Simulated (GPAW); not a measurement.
## NaI (honeycomb monolayer): changed settings of a GW run in GPAW

Aim: change inputs of a GW run on NaI (honeycomb monolayer) and see what moves.

Main program and level: GPAW 26.7.0; LDA and many-body steps on it, plane waves.

### 1. The structure

The cell holds 2 atoms: 1 Na and 1 I. Cell: a = 5.057 Å, b = 5.057 Å, c = 11.400 Å, α = 90.0°, β = 90.0°, γ = 120.0°. Vacuum lies along c.

Coordinates:

```xyz
2
Lattice="5.0573 0.0000 0.0000 -2.5287 4.3798 0.0000 0.0000 0.0000 11.4000" Properties=species:S:1:pos:R:3
Na    0.0000    2.9198    5.6905
I     2.5287    1.4599    5.7091
```

The structure was relaxed with LDA. The runs that relaxed it are not among those shown. Spin-orbit coupling is left out unless a step names it.

### 2. Base

This step: GPAW 26.7.0; G0W0 on LDA, plane waves, PAW.

G0W0 replaces the xc potential by the self-energy, built once from these orbitals. Only a window of levels is corrected, while the sums run over the empty bands that the input names.

Input file run.py:

```python
import json
import numpy as np
from gpaw.mpi import world
from gpaw.response.g0w0 import G0W0

gw = G0W0('full.gpw',
    filename='gw',
    kpts=[0, 4],
    bands=(5, 9),
    ecut=24,
    nbands=67,
    truncation='2D',
    integrate_gamma='sphere',
    q0_correction=True,
    frequencies={'type': 'nonlinear', 'domega0': 0.15, 'omega2': 15.0},
    eta=0.1,
    nblocksmax=True)
gw.calculate()
res = {mode: {k: v for k, v in r.items() if k != 'sigma_eskwn'}
       for mode, r in gw.all_results.items()}

if world.rank == 0:
    with open('result.json', 'w') as f:
        json.dump(res, f, default=lambda x: x.tolist())
```

Launch:

```sh
$ mpirun -n 4 gpaw python run.py
```

Numbers of over 12 decimals in the logs are rounded to 6 here.

Log:

```text
Using integrator: PointIntegrator
NonLinearFrequencyDescriptor(from 0.000 to 49.988 eV, 141 points)
Nonperiodic BCs:  [False False  True]
Using integrator: PointIntegrator
NonLinearFrequencyDescriptor(from 0.000 to 49.988 eV, 141 points)
Nonperiodic BCs:  [False False  True]
Applying analytical 2D correction to W:
    Evaluating Gamma point contribution to W on a 15x15x1 grid
  ___  _ _ _
 |   || | | |
 | | || | | |
 |__ ||_____|
 |___|

BZ k-points: Symmetries present (total): 6

  [... matrices ...]
36 k-points: 6 x 6 x 1 Monkhorst-Pack grid + [1/12,1/12,0.000000]
7 k-points in the irreducible part of the Brillouin zone
       k-points in crystal coordinates                weights
   0:     0.00000000    0.00000000    0.00000000          1/36
   1:     0.16666667    0.00000000    0.00000000          6/36
   2:     0.33333333   -0.16666667    0.00000000          6/36
   3:     0.33333333    0.00000000    0.00000000          6/36
   4:     0.33333333    0.33333333    0.00000000          2/36
   5:     0.50000000    0.33333333    0.00000000         12/36
   6:     0.50000000    0.50000000    0.00000000          3/36

Distributing spins, k-points and bands (1 x 2 x 4) over 1 process
Number of blocks: 4

Quasi particle states:
k-points (IBZ indices): [0, 4]
Band range: (5, 9)
  [... matrices ...]
Computational parameters:
Plane wave cut-off: 24 eV
Number of bands: 67
Coulomb cutoff: 2D
Broadening: 0.1 eV

fxc modes: GW
Kernel: RPA
Using full-frequency real axis integration
Summing all q:

Calculating screened Coulomb potential
2D Coulomb truncation
NonLinearFrequencyDescriptor(from 0.000 to 49.988 eV, 141 points)
Removing empty qpoint cache files...

Calculating chi0 body with:
    Ground state adapter containing:
    Number of spins: 1
    Number of kpoints: 36
    Number of irreducible kpoints: 7
    Number of completely occupied states: 7
    Number of partially occupied states: 7
    Occupied states memory: 3.738403 M / cpu

    Linear response parametrization:
    q_c: [1.3877787807814457e-17, 1.3877787807814457e-17, 0.0]
    Number of frequency points: 141
    Planewave cutoff: 24.0
    Number of bands: 67
    Number of planewaves: 57
    Broadening (eta): 0.1
    comm.size: 4
    kncomm.size: 1
    blockcomm.size: 4

    Memory estimate of potentially large arrays:
        chi0_wGG: 1.747547 M / cpu
Integrating chi0 body.

Symmetries of q_c:
    Direct symmetries (Uq -> q): 6
    Indirect symmetries (TUq -> q): 6
In total 12 allowed symmetries.

  [... matrices ...]
7 groups of equivalent kpoints. 80.555556% reduction.

Integral kind: spectral function
Integrating chi0 head and wings.

Symmetries of q_c:
    Direct symmetries (Uq -> q): 6
    Indirect symmetries (TUq -> q): 6
In total 12 allowed symmetries.

  [... matrices ...]
7 groups of equivalent kpoints. 80.555556% reduction.

Integral kind: spectral function wings

Calculating chi0 body with:
    Ground state adapter containing:
    Number of spins: 1
    Number of kpoints: 36
    Number of irreducible kpoints: 7
    Number of completely occupied states: 7
    Number of partially occupied states: 7
[... the further q-points ...]

Results:
f:      Occupation numbers
eps:     KS-eigenvalues [eV]
vxc:     KS vxc [eV]
exx:     Exact exchange [eV]
sigma:   Self-energies [eV]
dsigma:  Self-energy derivatives
Z:       Renormalization factors
qp:      QP-energies [eV]

k-point 0 (0): (0.000, 0.000, 0.000)                GW
band       f     eps     vxc     exx   sigma  dsigma       Z      qp
                                                                   GW
   5   1.000  -4.793 -14.250 -17.217   1.235  -0.183   0.845  -6.257
   6   1.000  -4.793 -14.250 -17.217   1.235  -0.183   0.845  -6.257
   7   0.000  -0.552  -6.371  -3.037  -1.514  -0.131   0.884   1.058
   8   0.000   1.549  -2.774  -1.092  -0.831  -0.079   0.927   2.338

k-point 1 (4): (0.333, 0.333, 0.000)                GW
band       f     eps     vxc     exx   sigma  dsigma       Z      qp
                                                                   GW
   5   1.000  -5.385 -13.089 -16.316   1.214  -0.185   0.844  -7.086
   6   1.000  -4.620 -13.456 -16.638   1.229  -0.188   0.842  -6.263
   7   0.000   1.805  -5.185  -2.006  -1.463  -0.142   0.876   3.308
   8   0.000   2.140  -7.596  -3.880  -1.521  -0.152   0.868   4.044
```

Run time: 27 s. Hardware: 4 MPI ranks of Arm Neoverse V1, shared host; peak memory 1.8 GiB; 1.8 min of CPU time.

Numbers from this step:

```
G0W0 gap on the points computed              : 7.315 eV
least direct G0W0 gap on the computed points : 7.315 eV
Z at the valence top                         : 0.8453
Z at the conduction bottom                   : 0.8844
starting gap on the mesh                     : 4.068 eV
k of the valence top                         : 0, 0, 0
k of the conduction bottom                   : 0, 0, 0
```

The gap on the mesh goes from 4.07 eV to 7.32 eV, a correction of +3.25 eV.

### 3. Unknown kernel

This step: G0W0 with a vertex from the B3LYP kernel on LDA, plane waves, PAW.

Changes to run.py since step 2:

```diff
@@ -9,4 +9,4 @@
     bands=(5, 9),
-    ecut=24,
-    nbands=67,
+    ecut=32,
+    nbands=103,
     truncation='2D',
@@ -16,3 +16,4 @@
     eta=0.1,
-    nblocksmax=True)
+    nblocksmax=True,
+    xc='B3LYP')
 gw.calculate()
```

Launch:

```sh
$ mpirun -n 4 gpaw python run.py
```

Log:

```text
Using integrator: PointIntegrator
NonLinearFrequencyDescriptor(from 0.000 to 56.379 eV, 148 points)
Nonperiodic BCs:  [False False  True]
Using integrator: PointIntegrator
NonLinearFrequencyDescriptor(from 0.000 to 56.379 eV, 148 points)
Nonperiodic BCs:  [False False  True]

--- the script ended with ---
AttributeError: 'XCFlags' object has no attribute 'xc'
```

The job ended after 13 s (4 MPI ranks; peak memory 0.71 GiB).

The run stopped with an error after 13 s.

The program's words: AttributeError: 'XCFlags' object has no attribute 'xc'

The fault put into this input: unknown kernel.

### 4. The runs together

Times are wall times on 4 MPI ranks of Arm Neoverse V1, shared host, good to a factor of about two.

```
 run   mesh  bands  screening cutoff (eV)  DFT gap (eV)  gap on the mesh (eV)  direct (eV)  time
base  6×6×1     67                     24         4.068                 7.315        7.315  27 s
```

### 5. Summary of results

- base: 7.315 eV
- known limits: not at the basis limit; no spin-orbit coupling

In words: Bands and cutoff are finite, so the gap is not at the basis limit. The miss can reach some tenths of an eV and take either sign; the mesh is an error of its own. These stock PAW sets were not made for GW; the filled d or f shell of I lies in the frozen core, which bears on start and correction. In the G0W0 run levels were corrected at 2 k points alone, so a gap called «on the mesh» is the least over those, and an edge elsewhere would be missed. Mesh or cutoff lie under what a gap needs, so these runs test behaviour and cost; their gaps are not to be quoted. The many-body steps are scalar-relativistic: spin-orbit coupling is not in them.

[Paths, hosts, dates, memory and timing lines, banners, echoed tables and standing remarks are left out of the program output.]

[Logs are printed without paths, hosts, clocks, repeated set-up lines and the standing remarks that a program may print on its own settings, such as how far it seeks lower states.]

[Runs of the session that timed out or met a known fault of the program may be left out.]

[Hosts, paths, dates, database ids (printed as entryN), source tags and the programs' standing remarks are cut or masked in the printed files.]
